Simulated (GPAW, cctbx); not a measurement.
## How far are the atoms of KCdF3 from free atoms?

Question: by how much does bonding change the X-ray structure factors of KCdF3, how firmly does DFT give the change, and what does a routine refinement make of it?

The structure was built from the perovskite structure type, with a starting volume within about 10 % of a database entry's, and then relaxed; it need not be the stable form. All numbers below are calculated.

### 1. Find the equilibrium geometry

The density hangs on the geometry, so cell and atoms are relaxed first, with the symmetry held. The cutoff is set higher than for the density because stress converges slowly with plane waves.

Settings: GPAW 26.7.0, PBE, 900 eV, 3×3×3 k-points, Fermi–Dirac width 0.05 eV, BFGS to 0.03 eV/Å.

```text
cell
1.0
     4.464295786    0.000000000    0.000000000
     0.000000000    4.464295786    0.000000000
     0.000000000    0.000000000    4.464295786
K Cd F
1 1 3
Direct
0.000000000 0.000000000 0.000000000
0.500000000 0.500000000 0.500000000
0.000000000 0.500000000 0.500000000
0.500000000 0.000000000 0.500000000
0.500000000 0.500000000 0.000000000
```

```console
$ OMP_NUM_THREADS=1 mpirun -n 4 gpaw python run.py > gpaw.log
```

```text
BFGS:    0      -19.756546        0.142207
BFGS:    1      -19.756277        0.135209
BFGS:    2      -19.750399        0.012508
cell  4.4276 4.4276 4.4276  90.00 90.00 90.00
volume 86.796 A^3, largest force 0.000 eV/A, largest stress 0.12 GPa
```

After 2 steps the volume has changed by -2.4 % and the energy by +0.006 eV; the largest stress left is 0.12 GPa. It took 12 s on 4 cores of Arm Neoverse V2 (shared host), peak memory 0.95 GiB.

Relaxed structure: Pm-3m (no. 221), a = 4.4276 Å, b = 4.4276 Å, c = 4.4276 Å, α = 90.00°, β = 90.00°, γ = 90.00°.

```
atom  mult.    x    y    z
 Cd1      1  1/2  1/2  1/2
  K1      1    0    0    0
  F1      3    0  1/2  1/2
```

### 2. The all-electron density

X-rays see the whole electron density, so the PAW density is rebuilt with its core regions. Subtracting spherical free atoms from the same code cancels the cores and leaves the deformation density Δρ, the part due to bonding.

Settings: PBE, 550 eV, 4×4×4 k-points, Fermi–Dirac width 0.05 eV; primitive cell of 5 atoms.

```console
$ OMP_NUM_THREADS=1 mpirun -n 4 gpaw python run.py > gpaw.log
```

```text
|iter:   1|       0s |  -21.432637 | -0.54 |       |
|iter:   2|       0s |  -20.925332 | -1.89 | -1.11 |
|iter:   3|       1s |  -19.489811 | -0.52 | -1.16 |
...
|iter:   7|       2s |  -19.474499c| -5.80 | -3.27 |
|iter:   8|       2s |  -19.474501c| -7.15 | -4.04c|
|iter:   9|       2s |  -19.474502c| -7.68c| -4.92c|
```

```text
grid (48, 48, 48)  electrons 94.000  moved by bonding 1.217 e
deformation density beyond 0.5 A of the nuclei: max 0.169, min -0.096 e/A^3
atom        x       y       z   Voronoi charge  moment
Cd1    0.5000  0.5000  0.5000      0.457       0.00
K 2    0.0000  0.0000  0.0000      0.211       0.00
F 3    0.0000  0.5000  0.5000     -0.222       0.00
F 4    0.5000  0.0000  0.5000     -0.222       0.00
F 5    0.5000  0.5000  0.0000     -0.222       0.00
mean inner potential of superposed free atoms 12.797 V
total magnetic moment 0.000 muB
```

Deformation density in a plane through the shortest contact of the Cd atom at the origin, in 0.01 e/Å³ (clipped at ±99); x from -1.6 to 3.8 Å, y from 2.4 down to -2.4 Å:

```text
 -1   0   4  13   .   .  15   4   0  -1  -1  -1  -1   0   4  14
 -1   0   4  13   .   .  14   4   0  -1  -1  -1  -1   0   4  13
 -1  -1   2   6  12  12   5   1  -1  -1  -1  -1  -1  -1   1   5
 -1  -2  -3  -2   1   1  -2  -3  -2   0   0   0   0  -2  -3  -2
  3  -2  -6  -9  -6  -6  -8  -5  -2   3   5   5   4  -1  -5  -8
  8   0  -8   1   .   .  -1  -7   1  10   .   .  11   2  -6  -3
 12   2  -7  20   .   .  15  -8   3  10   .   .   4   3  -7  10
  8   0  -8   1   .   .  -1  -7   1  10   .   .  11   2  -6  -3
  3  -2  -6  -9  -6  -6  -8  -5  -2   3   5   5   4  -1  -5  -8
 -1  -2  -3  -2   1   1  -2  -3  -2   0   0   0   0  -2  -3  -2
 -1  -1   2   6  12  12   5   1  -1  -1  -1  -1  -1  -1   1   5
 -1   0   4  13   .   .  14   4   0  -1  -1  -1  -1   0   4  13
 -1   0   4  13   .   .  15   4   0  -1  -1  -1  -1   0   4  14
```

Atoms in or within 0.15 Å of the plane: Cd (0.0, 0.0), F (2.2, 0.0), F (0.0, 2.2), F (0.0, -2.2) Å. Dots mark points within about 0.45 Å of a nucleus; large values next to them are atomic features.

F gains most (-0.22 e) and Cd loses most (+0.46 e); F is the most electronegative element, but the order of the others doesn't follow electronegativity. Such charges fall far short of formal ones, since overlapping free atoms already put density on their neighbours. Along the shortest contact from the Cd atom at the map's origin, Cd–F at 2.21 Å, Δρ is -0.03 e/Å³ at the midpoint; the highest value on the line, +0.21, lies at the edge of the range, 0.5 Å from Cd, and is an atomic rather than a bond feature: little piles up between the atoms. At the midpoints of other shortest contacts it is -0.01 (K–F, 3.13 Å) and -0.03 (F–F, 3.13 Å) e/Å³. Point values carry grid noise of about 0.01 e/Å³. The run needed 9 iterations, 6 s.

### 3. Structure factors

The Fourier components of Δρ, added to those of the free atoms, give the static X-ray structure factors; the Mott–Bethe relation turns them into the Fourier components V of the potential that fast electrons feel.

```text
static structure factors of the conventional cell: F in electrons, V (Mott-Bethe) in volts
   h  k  l      d  |F| table  |F| free   |F| DFT   change   |V| free  |V| DFT  change %
   0  1  0  4.4276    35.863    35.845    35.903    0.057     2.230    2.171     -2.7
   0  1  1  3.1308    48.896    48.935    48.563   -0.372     4.692    4.885      4.1
   1  1  1  2.5563     4.979     5.071     4.376   -0.695     1.060    0.820    -22.6
   0  2  0  2.2138    69.140    68.964    69.608    0.645     6.480    6.313     -2.6
   0  2  1  1.9801    29.471    29.365    29.608    0.243     1.788    1.738     -2.8
   1  2  1  1.8076    40.652    40.640    40.714    0.074     2.995    2.982     -0.4
   0  2  2  1.5654    57.087    57.002    57.200    0.197     4.788    4.762     -0.5
   1  2  2  1.4759    25.645    25.583    25.703    0.120     1.428    1.414     -1.0
   0  3  0  1.4759    25.645    25.583    25.709    0.126     1.428    1.414     -1.0
   0  3  1  1.4001    35.905    35.910    35.986    0.075     2.287    2.279     -0.3
   1  3  1  1.3350     7.978     7.964     8.059    0.095     0.561    0.570      1.6
   2  2  2  1.2781    49.612    49.622    49.648    0.026     3.828    3.826     -0.1
   0  3  2  1.2280    22.901    22.891    22.938    0.047     1.203    1.199     -0.3
   1  3  2  1.1833    32.759    32.784    32.812    0.027     1.865    1.863     -0.1
```

The largest X-ray change is -0.69 e on 111, 13.7 % of |F|. For electrons V goes as (Z − F)/g², so a change of F counts against Z − F, which is small at low angle and wherever the atoms' terms cancel: |V| of 111 moves by -22.6 % (1.06 to 0.82 V) against -13.7 % in |F|. The tabulated Hartree–Fock atoms differ from the free DFT atoms by up to 0.18 e, so the choice of reference atom matters too.

### 4. Which functional?

The same geometry is run with other functionals, to see whether the bonding signal is larger than the spread between approximations. Free atoms are LDA for LDA and PBE otherwise. Any other changed setting is in the row's label.

| run | ΔF 111 (e) | ΔF 020 (e) | ΔF 011 (e) | q(F) (e) | moved (e) | time |
| --- | --- | --- | --- | --- | --- | --- |
| PBE | -0.695 | +0.645 | -0.372 | -0.222 | 1.217 | 6 s |
| LDA | -0.641 | +0.567 | -0.368 | -0.218 | 1.138 | 5.6 s |
| revPBE | -0.727 | +0.691 | -0.368 | -0.225 | 1.274 | 6.2 s |

At the base's settings ΔF(111) spans -0.727 to -0.641 e, a spread of 12 % of the PBE value; over the three listed reflections the spread is at most 19 %, so sign and size hold across the functionals. Times are from shared hosts.

### 5. Refining ordinary atoms against data with bonding

Routine crystallography fits spherical atoms. To see the bias, intensities are simulated from tabulated atoms plus the DFT change ΔF, so that bonding alone can misfit (3910 reflections of the full sphere, merged to the counts below, to 0.45 Å, 1 % proportional noise plus counting noise, assumed isotropic U as listed, Δρ smeared by the mean U) and refined with cctbx over different ranges.

```csv
range,data,R1,GooF,U Cd1 (true 0.0061),U K1 (true 0.0085),U F1 (true 0.0104),largest shift (Å),"Δρ max, min (e/Å³)"
all data,132,0.0030,1.89,0.0061,0.0085,0.0103,0.0000,"0.17, -0.13"
"low resolution, d > 0.84",30,0.0034,3.35,0.0062,0.0087,0.0104,0.0000,"0.12, -0.06"
"high order, d < 0.75",94,0.0021,1.03,0.0060,0.0084,0.0102,0.0000,"0.07, -0.17"
"occupancies free, d > 0.7",45,0.0027,1.86,0.0062,0.0087,0.0116,0.0000,"0.07, -0.11"
```

With all data GooF is 1.89, so the misfit of spherical atoms stands above the noise; the top residual peak lies 0.00 Å from F and 2.21 Å from Cd, on the atom. No U is off by more than 3 s.u. at low resolution. Symmetry fixes every coordinate, so the shifts are zero by construction. With Cd1 held at 1 and the scale free, the other occupancies refine to K1 1.001(0.003) and F1 1.026(0.004), on sites that are all full: they absorb part of the misfit, and only ratios to the fixed site mean anything.

### 6. Answer

Bonding moves 1.22 e in the primitive cell of KCdF3 and changes the structure factors of the conventional cell in the table above by at most 0.69 e (111, 13.7 %). The shortest bond, Cd–F, has Δρ = -0.03 e/Å³ at its midpoint. At the base's settings ΔF(111) spans -0.727 to -0.641 e, a spread of 12 % of the PBE value; over the three listed reflections the spread is at most 19 %, so sign and size hold across the functionals. With all data GooF is 1.89, so the misfit of spherical atoms stands above the noise. Limits: static density, frozen cores, no spin–orbit coupling.

[Outputs are excerpts: Python notices, other lines and further rows are left out; steps that failed or that the build refused (PBEsol, TPSS) are not shown.]

[Logs are printed without paths, hosts, clocks, repeated set-up lines and the standing remarks that a program may print on its own settings, such as how far it seeks lower states.]
